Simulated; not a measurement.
# Stack of 1T-CdCl2 under 1T-ZrSSe, shifted by a third of the diagonal in a perpendicular field

Wanted: the out-of-plane response of the stack of 1T-CdCl2 under 1T-ZrSSe, shifted by a third of the diagonal. A positive field points along +c.

Program: an electronic-structure code. Level of theory: plane-wave DFT, PBE-D3(BJ), built-in PAW. Results are calculated unless marked as measured.

## Step 1: Starting point

The cell holds 6 atoms: 2 Cl, 1 Cd, 1 Se, 1 Zr and 1 S. Its edges and angles: a = 3.825 Å, b = 3.825 Å, c = 47.391 Å, α = 90.0°, β = 90.0°, γ = 120.0°. Regions: layer 1: 1T-CdCl2, 3 atoms (2 Cl and 1 Cd); layer 2: 1T-ZrSSe, 3 atoms (1 Se, 1 Zr and 1 S). Vacuum lies along c.

## Step 2: Relaxation

The starting cell is a guess, so the in-plane lattice and the atoms are relaxed first, with the slab cut off from its images along the normal.

input.yaml reads:

```yaml
crystal:
  lattice:
    - [3.825, 0.0, 0.0]
    - [-1.9125, 3.3125471695, 0.0]
    - [0.0, 0.0, 47.3911121605]
  atoms:
    - { symbol: Cl, position: [0.6666666667, 0.3333333333, 0.4135796589] }
    - { symbol: Cd, position: [0.0, 0.0, 0.4324529697] }
    - { symbol: Cl, position: [0.3333333333, 0.6666666667, 0.4513262805] }
    - { symbol: Se, position: [0.0, 0.0, 0.5167393898] }
    - { symbol: Zr, position: [0.3333333333, 0.6666666667, 0.5541869331] }
    - { symbol: S, position: [0.6666666667, 0.3333333333, 0.5864203411] }
  periodic: [true, true, false]
kpoints:
  mp_grid: { grid: [12, 12, 1] }
hamiltonian:
  xc: pbe
  dispersion: d3bj
scf:
  occupations: { method: fermi_dirac, width: 0.05 }
  convergence: { dr2_threshold: 1.0e-09 }
relax:
  f_tol: 0.004
  max_steps: 90
  cell: {}
output:
  write_potential: true
  write_density: true
  volumetric_format: npy
```

Command:

```console
$ dft run input.yaml --threads 2 --pin off --max-ram 4096MiB --backend cpu --events-out ev --progress --plain --runs-dir out
```

Numbers of over 12 decimals in the logs are rounded to 6 here.

Output:

```text
Warning: relax.cell: scf.convergence.dr2_threshold = 1e-9 eV is looser than the 1.81314587982e-10 eV advised for a relaxation that steers and ends on the stress (1e-10 eV for each atom of the cell: 6, times the square of relax.cell.stress_2d_tol = 0.05 N/m over 18.2 Å (the atoms' height at the walk's start and 5 Å past either face), 2.749e-2 GPa, over a crystal's default 0.05). What an SCF threshold leaves in a stress goes as its square root, and in the free energy as the threshold itself, and one threshold admits the most on a small cell: [figures from the program's tests cut] Set scf.convergence.dr2_threshold to 1.81314587982e-10 eV or tighter. [rest of the remark cut]
Engine: dft, x86_64-unknown-linux-gnu
Pseudopotentials: kind: paw
Pseudopotential: Cl, paw, valence charge 7, recommended cutoff 420 eV (normal), Cl.paw
Pseudopotential: Cd, paw, valence charge 20, recommended cutoff 420 eV (normal), Cd.paw
Pseudopotential: Se, paw, valence charge 16, recommended cutoff 420 eV (normal), Se.paw
Pseudopotential: Zr, paw, valence charge 12, recommended cutoff 420 eV (normal), Zr.paw
Pseudopotential: S, paw, valence charge 6, recommended cutoff 420 eV (normal), S.paw
Functional definition: PBE
  parameter kappa = 0.804
  parameter beta = 0.066725
  exchange = pbe_x(kappa = kappa, mu = beta*pi^2/3)
  correlation = pbe_c(beta = beta)
Crystal: 6 atoms, lattice volume = 600.469 Å³
Basis set: ecut = 420 eV, 11715 PW (Γ), exchange–correlation on 54×54×640 points (8 copies of the dense FFT grid, shifted against one another)
Bands: 41, of which v1, the nominal top of the filled ones, is band 34 counted from 1 (33 counted from 0)
Symmetry: 6 space group operations
Space group: P3m1 (ITA 156), of the structure as read, at distance tolerance 8.4e-5 Å
k-points: 19 of 144 (time reversal used)
Non-local potential: Cl, projectors of the file, l = 0: 2, l = 1: 2, l = 2: 2
Non-local potential: Cd, projectors of the file, l = 0: 3, l = 1: 2, l = 2: 2, l = 3: 1
Non-local potential: Se, projectors of the file, l = 0: 2, l = 1: 2, l = 2: 3, l = 3: 1
Non-local potential: Zr, projectors of the file, l = 0: 3, l = 1: 2, l = 2: 2, l = 3: 2
Non-local potential: S, projectors of the file, l = 0: 2, l = 1: 2, l = 2: 2
PAW form: soft (Blöchl's): semilocal exchange-correlation on the pseudo side does not see the compensation charge
PAW one-centre angular grid: Cl, 110 points (default); XC on 64 Gauss nodes
PAW one-centre angular grid: Cd, 590 points (default); XC on 64 Gauss nodes
PAW one-centre angular grid: Se, 590 points (default); XC on 64 Gauss nodes
PAW one-centre angular grid: Zr, 590 points (default); XC on 64 Gauss nodes
PAW one-centre angular grid: S, 110 points (default); XC on 64 Gauss nodes
Initial density: superposition of atomic densities (neutral atoms: chi_scale 0, normalization atom), corrected by the library's trained network
Initial wavefunctions: pseudopotential atomic-orbital guess
Functional: x = pbe(κ = 0.804, μ = 0.219515), c = pbe(β = 0.066725)
SCF iter   1: F=—  HF=-20974.777230 eV  |F-HF|=—  |Δ(HF+E_count)|=         —  Δρ=1.04e-3  dr2=4.27e-2  ethr=1.77e-3  ⟨swp⟩=15.6  Hψ=4965  notcnv=0  defer=5
preconditioner: auto → Resta (q_TF=auto, 1.898 Å⁻¹)  ε∞=2.0  [insulator: Δε(μ)=0.542 eV  Ē_g=9.740 eV  σ=0.050 eV  W_gap=0.99  n_scr=34 (ndim 8)  ℏωp=9.8 eV  f_vac=0.755  D(μ)=0.01/eV (n_scr^D=0)  ε∞_Penn≈2.0  vacuum switching on, ρ_ref=6.9e-3 e/Å³]
SCF iter   2: F=—  HF=-20974.782121 eV  |F-HF|=—  |Δ(HF+E_count)|=   4.89e-3  Δρ=1.36e-3  dr2=9.35e-2  ethr=6.28e-5  ⟨swp⟩=3.7  Hψ=1942  notcnv=0  defer=18
SCF iter   3: F=—  HF=-20974.773923 eV  |F-HF|=—  |Δ(HF+E_count)|=   8.20e-3  Δρ=4.33e-4  dr2=7.51e-3  ethr=6.28e-5  ⟨swp⟩=2.8  Hψ=1044  notcnv=0  defer=18
SCF iter   4: F=—  HF=-20974.773446 eV  |F-HF|=—  |Δ(HF+E_count)|=   4.78e-4  Δρ=2.13e-4  dr2=6.72e-4  ethr=1.10e-5  ⟨swp⟩=2.0  Hψ=1130  notcnv=0  defer=18
SCF iter   5: F=—  HF=-20974.773569 eV  |F-HF|=—  |Δ(HF+E_count)|=   1.23e-4  Δρ=1.21e-4  dr2=1.90e-4  ethr=9.88e-7  ⟨swp⟩=3.0  Hψ=1371  notcnv=0  defer=18
SCF iter   6: F=—  HF=-20974.773556 eV  |F-HF|=—  |Δ(HF+E_count)|=   1.29e-5  Δρ=5.39e-5  dr2=1.70e-5  ethr=2.80e-7  ⟨swp⟩=2.3  Hψ=1055  notcnv=0  defer=18
SCF iter   7: F=—  HF=-20974.773518 eV  |F-HF|=—  |Δ(HF+E_count)|=   3.77e-5  Δρ=1.51e-5  dr2=1.66e-6  ethr=2.49e-8  ⟨swp⟩=3.1  Hψ=1547  notcnv=0  defer=18
SCF iter   8: F=—  HF=-20974.773614 eV  |F-HF|=—  |Δ(HF+E_count)|=   9.55e-5  Δρ=4.11e-6  dr2=1.68e-7  ethr=2.44e-9  ⟨swp⟩=2.7  Hψ=1416  notcnv=0  defer=18
SCF iter   9: F=—  HF=-20974.773614 eV  |F-HF|=—  |Δ(HF+E_count)|=   8.10e-8  Δρ=1.26e-6  dr2=1.53e-8  ethr=2.47e-10  ⟨swp⟩=3.1  Hψ=1620  notcnv=0  defer=18
SCF iter  10: F=—  HF=-20974.773614 eV  |F-HF|=—  |Δ(HF+E_count)|=   1.78e-8  Δρ=5.07e-7  dr2=3.00e-9  ethr=2.24e-11  ⟨swp⟩=3.2  Hψ=1529  notcnv=0  defer=18
SCF iter  11: F=-20974.773614 eV  HF=-20974.773614 eV  |F-HF|=2.55e-11  |Δ(HF+E_count)|=  7.75e-10  Δρ=1.53e-7  dr2=1.55e-10  ethr=1.47e-12  ⟨swp⟩=11.4  Hψ=5922  notcnv=0
SCF 1 converged in 11 iterations: F = -20974.773614 eV  dr2 = 1.55e-10
  greatest PAW one-centre occupation: 1.000 electrons in one spin orbital (limit 2), on the Cd atom at site 1 (counted from 0), in its partial waves of l = 0
relax step   1: F+E_penalty+E_count = -20974.77361379 eV  Δ(F+E_penalty+E_count) = +0.000e0 eV  max|allowed force component| = 4.747e0 eV/Å  Δτ_max = 0.0000 Å  P = +12.179 N/m  Ω = 600.469 Å³  fix = [c, alpha, beta]  reactions: c +0.000 N/m  (11 SCF iters, accepted)
Crystal: 6 atoms, lattice volume = 605.999 Å³
Basis set: ecut = 420 eV, 11799 PW (Γ), exchange–correlation on 54×54×640 points (8 copies of the dense FFT grid, shifted against one another)
Initial density: handed on by an earlier stage of this run
Initial wavefunctions: those handed on with the density
iter 1 solved again at ethr=1.38e-4 eV; its pass at ethr=3.10e-3 eV (dr2=9.39e-2 eV) is discarded
SCF iter   1: F=—  HF=-20976.531370 eV  |F-HF|=—  |Δ(HF+E_count)|=         —  Δρ=3.26e-3  dr2=1.01e-1  ethr=1.38e-4  ⟨swp⟩=3.1  Hψ=4628  notcnv=0
preconditioner: auto → Resta (q_TF=auto, 1.895 Å⁻¹)  ε∞=2.1  [insulator: Δε(μ)=0.750 eV  Ē_g=9.486 eV  σ=0.050 eV  W_gap=1.00  n_scr=46 (ndim 8)  ℏωp=9.8 eV  f_vac=0.754  D(μ)=0.00/eV (n_scr^D=0)  ε∞_Penn≈2.1  vacuum switching on, ρ_ref=6.5e-3 e/Å³]
SCF iter   2: F=—  HF=-20976.511661 eV  |F-HF|=—  |Δ(HF+E_count)|=   1.97e-2  Δρ=1.76e-3  dr2=2.42e-2  ethr=1.38e-4  ⟨swp⟩=3.6  Hψ=1433  notcnv=0
[...]
SCF iter   7: F=—  HF=-20977.300694 eV  |F-HF|=—  |Δ(HF+E_count)|=   1.72e-5  Δρ=1.80e-5  dr2=1.34e-6  ethr=2.05e-8  ⟨swp⟩=2.5  Hψ=1295  notcnv=0  defer=4
SCF iter   8: F=—  HF=-20977.300785 eV  |F-HF|=—  |Δ(HF+E_count)|=   9.10e-5  Δρ=4.12e-6  dr2=1.10e-7  ethr=1.97e-9  ⟨swp⟩=3.2  Hψ=1510  notcnv=0  defer=6
SCF iter   9: F=—  HF=-20977.300785 eV  |F-HF|=—  |Δ(HF+E_count)|=   5.66e-8  Δρ=1.36e-6  dr2=1.33e-8  ethr=1.62e-10  ⟨swp⟩=3.0  Hψ=1511  notcnv=0  defer=6
SCF iter  10: F=—  HF=-20977.300785 eV  |F-HF|=—  |Δ(HF+E_count)|=   1.08e-8  Δρ=5.33e-7  dr2=2.82e-9  ethr=1.96e-11  ⟨swp⟩=2.9  Hψ=1460  notcnv=0  defer=6
SCF iter  11: F=-20977.300785 eV  HF=-20977.300785 eV  |F-HF|=4.73e-11  |Δ(HF+E_count)|=   1.84e-9  Δρ=2.19e-7  dr2=5.30e-10  ethr=1.47e-12  ⟨swp⟩=11.2  Hψ=5545  notcnv=0
SCF 3 converged in 11 iterations: F = -20977.300785 eV  dr2 = 5.30e-10
relax step   3: F+E_penalty+E_count = -20977.30078486 eV  Δ(F+E_penalty+E_count) = -7.930e-1 eV  max|allowed force component| = 1.214e0 eV/Å  Δτ_max = 0.1947 Å  P = +0.428 N/m  Ω = 602.052 Å³  energy of the carried Pulay correction = -5.469e-5 eV  fix = [c, alpha, beta]  reactions: c +0.000 N/m  (11 SCF iters, accepted)
[...]
relax step   4: F+E_penalty+E_count = -20977.53014305 eV  Δ(F+E_penalty+E_count) = -2.294e-1 eV  max|allowed force component| = 2.932e-1 eV/Å  Δτ_max = 0.1945 Å  P = -0.432 N/m  Ω = 590.311 Å³  energy of the carried Pulay correction = +3.542e-4 eV  fix = [c, alpha, beta]  reactions: c -0.000 N/m  (11 SCF iters, accepted)
[...]
relax step   5: F+E_penalty+E_count = -20977.56942861 eV  Δ(F+E_penalty+E_count) = -3.929e-2 eV  max|allowed force component| = 6.690e-2 eV/Å  Δτ_max = 0.1933 Å  P = -0.390 N/m  Ω = 583.332 Å³  energy of the carried Pulay correction = +6.011e-4 eV  fix = [c, alpha, beta]  reactions: c -0.000 N/m  (11 SCF iters, accepted)
[...]
relax step   6: F+E_penalty+E_count = -20977.57263275 eV  Δ(F+E_penalty+E_count) = -3.204e-3 eV  max|allowed force component| = 4.367e-2 eV/Å  Δτ_max = 0.0215 Å  P = +0.033 N/m  Ω = 578.711 Å³  energy of the carried Pulay correction = +7.662e-4 eV  fix = [c, alpha, beta]  reactions: c +0.000 N/m  (10 SCF iters, accepted)
[...]
relax step   7: F+E_penalty+E_count = -20977.57352566 eV  Δ(F+E_penalty+E_count) = -8.929e-4 eV  max|allowed force component| = 1.971e-2 eV/Å  Δτ_max = 0.0281 Å  P = -0.068 N/m  Ω = 577.285 Å³  energy of the carried Pulay correction = +8.174e-4 eV  fix = [c, alpha, beta]  reactions: c -0.000 N/m  (9 SCF iters, accepted)
[...]
relax step   8: F+E_penalty+E_count = -20977.57361124 eV  Δ(F+E_penalty+E_count) = -8.558e-5 eV  max|allowed force component| = 1.782e-3 eV/Å  Δτ_max = 0.0067 Å  P = -0.001 N/m  Ω = 576.996 Å³  energy of the carried Pulay correction = +8.278e-4 eV  fix = [c, alpha, beta]  reactions: c -0.000 N/m  (8 SCF iters, accepted)
Initial wavefunctions: pseudopotential atomic-orbital guess (no wavefunctions were taken with the density)
iter 1 solved again at ethr=2.44e-7 eV; its pass at ethr=3.10e-3 eV (dr2=1.66e-4 eV) is discarded
SCF iter   1: F=—  HF=-20977.572736 eV  |F-HF|=—  |Δ(HF+E_count)|=         —  Δρ=3.01e-5  dr2=8.28e-7  ethr=2.44e-7  ⟨swp⟩=5.2  Hψ=8478  notcnv=0
preconditioner: auto → Resta (q_TF=auto, 1.910 Å⁻¹)  ε∞=2.1  [insulator: Δε(μ)=0.797 eV  Ē_g=9.684 eV  σ=0.050 eV  W_gap=1.00  n_scr=28 (ndim 8)  ℏωp=10.0 eV  f_vac=0.738  D(μ)=0.00/eV (n_scr^D=0)  ε∞_Penn≈2.1  vacuum switching on, ρ_ref=6.8e-3 e/Å³]
SCF iter   2: F=—  HF=-20977.572836 eV  |F-HF|=—  |Δ(HF+E_count)|=   1.01e-4  Δρ=1.39e-5  dr2=2.12e-7  ethr=1.22e-9  ⟨swp⟩=3.9  Hψ=2073  notcnv=0
SCF iter   3: F=—  HF=-20977.572837 eV  |F-HF|=—  |Δ(HF+E_count)|=   2.39e-7  Δρ=3.95e-6  dr2=2.54e-8  ethr=3.12e-10  ⟨swp⟩=2.6  Hψ=1225  notcnv=0
SCF iter   4: F=—  HF=-20977.572837 eV  |F-HF|=—  |Δ(HF+E_count)|=   2.15e-8  Δρ=9.68e-7  dr2=4.64e-8  ethr=3.73e-11  ⟨swp⟩=2.9  Hψ=1663  notcnv=0
SCF iter   5: F=-20977.572837 eV  HF=-20977.572837 eV  |F-HF|=5.46e-11  |Δ(HF+E_count)|=   4.49e-9  Δρ=4.22e-7  dr2=7.03e-10  ethr=1.47e-12  ⟨swp⟩=15.9  Hψ=6925  notcnv=0
SCF 9 converged in 5 iterations: F = -20977.572837 eV  dr2 = 7.03e-10
relax step   9: F+E_penalty+E_count = -20977.57283659 eV  Δ(F+E_penalty+E_count) = +7.747e-4 eV  max|allowed force component| = 1.932e-3 eV/Å  Δτ_max = 0.0000 Å  P = -0.003 N/m  Ω = 576.996 Å³  fix = [c, alpha, beta]  reactions: c -0.000 N/m  stress off target by 3.38e-3 N/m on what of the cell is left free  SCF on the basis re-selected at this cell (its energy is not comparable with the rows above)  (5 SCF iters)
basis re-selected at this cell: Δ(F+E_penalty+E_count) = +7.747e-4 eV, ΔP = -0.002 N/m vs the last step (what re-selecting the basis moved, of the pressure what is left beyond the Pulay correction that the steps carried, after the strain that the cell walked since its last selection, with what the two solves' SCF thresholds leave and, on support functions, any second-order correction that the steps lacked; it is no m [...]
SCF converged after 5 iterations
Free energy (F): -20977.572837 eV
Harris-Foulkes:  -20977.572837 eV  (|F-HF|=5.46e-11)
Internal energy: -20977.572821 eV  (E = F + TS)
E sigma→0 (E₀):  -20977.572829 eV
Entropy (-TS):   -0.000016 eV (-0.003 meV/atom)
Fermi energy:    -5.531799 eV
--- Per-component energies (eV) ---
  E_band       = -1971.818141
  E_kinetic    = 1384.900555
  E_local      = -293883.661787  (includes V_loc(G=0)·N_el)
  E_nonlocal   = -397.237904
  E_hartree    = 146083.889895
  E_xc         = -754.063666
  E_vxc        = -842.194070  (∫ρ·V_xc dr)
  E_paw        = -10868.137647  (= ΣΔE_a)
  E_vpaw       = -401.399690  (= ΣTr[D̂ρ^β])
  E_aug_tail   = -0.000365  (compensation charges beyond the density's cutoff)
  E_ewald      = 137458.280512
  E_disp       = -1.542413  (pairwise vdW)
  E_smearing   = -0.000016  (= −TS)
  E_closure    = -0.000000  (closes the sum)
  Σ components = -20977.572837   (vs F -20977.572837, Δ=0.00e0)
--- Forces (eV/Å), atoms counted from 1 ---
  atom   1  Cl     0.00000000     0.00000000    -0.00169053
  atom   2  Cd     0.00000000     0.00000000     0.00150174
  atom   3  Cl     0.00000000    -0.00000000    -0.00110692
  atom   4  Se     0.00000000    -0.00000000     0.00051207
  atom   5  Zr     0.00000000     0.00000000    -0.00115567
  atom   6  S      0.00000000     0.00000000     0.00193112
  max |Σ_I F_I| component: 8.20e-6 eV/Å
--- 2D stress c σ (N/m, compression-positive) ---
       -0.003378       0.000000       0.000000
        0.000000      -0.003378       0.000000
        0.000000       0.000000      -0.000000
  P = ½ c Tr σ = -0.0034 N/m
--- Band table (eV; the first three rows and the last of 19) ---
  k-point 0: bands = [... 30 lower, -7.8893, -6.8584, -5.9044, -5.9044, -4.6174, -4.6174, -3.9134, -3.6115, ... 3 higher]
  k-point 1: bands = [... 30 lower, -7.9077, -6.7239, -6.4054, -6.1317, -4.5371, -4.3533, -3.7574, -3.4480, ... 3 higher]
  k-point 2: bands = [... 30 lower, -7.9469, -7.3788, -6.5102, -6.4816, -4.6021, -3.8840, -3.4376, -3.1084, ... 3 higher]
  k-point 18: bands = [... 30 lower, -8.3291, -8.0063, -7.8259, -7.6604, -3.9314, -3.4004, -3.0958, -2.5385, ... 3 higher]
  the weakly bound empty levels are not read free of the cell's end (no_gap_told)
--- Relaxed structure (8 steps of the walk, 8 accepted, 1 SCFs on fresh bases) ---
  F+E_penalty+E_count = -20977.57283659 eV   max|allowed force component| = 1.932e-3 eV/Å   (the final SCF, on the basis selected at the relaxed cell)
  cell:  # Å, volume = 576.9957 Å³
    - [3.749493, 0.0, 0]
    - [-1.874746, 3.247156, 0]
    - [0, 0, 47.3911121605]
  atoms:
    - { symbol: Cl, position: [0.666667, 0.333333, 0.396117] }
    - { symbol: Cd, position: [0, 0, 0.427899] }
    - { symbol: Cl, position: [0.333333, 0.666667, 0.459533] }
    - { symbol: Se, position: [0, 0, 0.524529] }
    - { symbol: Zr, position: [0.333333, 0.666667, 0.558798] }
    - { symbol: S, position: [0.666667, 0.333333, 0.587830] }
```

Elapsed: 11 min, on 2 threads of Intel Xeon at 2.50GHz (Skylake/Cascade Lake), shared host; peak memory 1 GiB; 22 min of CPU time.

Relaxation path:

```
step  energy less that of the first step (eV)  largest force component (eV/Å)  volume (Å³)
   1                                   0.0000                          4.7473       600.47
   2                                  -1.7341                          2.7187       606.00
   3                                  -2.5272                          1.2140       602.05
   4                                  -2.7565                          0.2932       590.31
   5                                  -2.7958                          0.0669       583.33
   6                                  -2.7990                          0.0437       578.71
   7                                  -2.7999                          0.0197       577.29
   8                                  -2.8000                          0.0018       577.00
  9*                                  -2.7992                          0.0019       577.00
```

Relaxation steps marked * repeat the geometry before them on a plane-wave basis chosen anew for their cell, so energy and pressure can jump there.

The run keeps the 6 symmetry operations that it works with, so distortions that break them were not tested.

```
cell as run  before  after  change
      a (Å)   3.825  3.749  -2.0 %
      b (Å)   3.825  3.749  -2.0 %
```

The atoms that moved most (Å, along periodic axes as changes of fractional coordinates times the final cell, across vacuum about the mean position):

```
atom     dx     dy      dz  length
 Cl1  0.000  0.000  -0.828   0.828
 Cl3  0.000  0.000   0.389   0.389
 Se4  0.000  0.000   0.369   0.369
 Zr5  0.000  0.000   0.219   0.219
 Cd2  0.000  0.000  -0.216   0.216
  S6  0.000  0.000   0.067   0.067
```

The relaxed structure:

```xyz
6
Lattice="3.7495 0.0000 0.0000 -1.8747 3.2472 0.0000 0.0000 0.0000 47.3911" Properties=species:S:1:pos:R:3
Cl    1.8747    1.0824   18.7724
Cd    0.0000    0.0000   20.2786
Cl    0.0000    2.1648   21.7778
Se    0.0000    0.0000   24.8580
Zr    0.0000    2.1648   26.4821
S     1.8747    1.0824   27.8579
```

The lattice constant a goes from 3.825 to 3.749 Å.

(Continued in part 2 of 2.)

[Logs are printed without paths, hosts, clocks, repeated set-up lines and the standing remarks that a program may print on its own settings, such as how far it seeks lower states.]

[Hosts, paths, dates, database ids (printed as entryN), source tags and the programs' standing remarks are cut or masked in the printed files.]

[Maps of the electrostatic potential energy from the program leave out the sawtooth potential of an applied field or a dipole correction, so their vacuum need not be flat; planar profiles and work functions include it.]
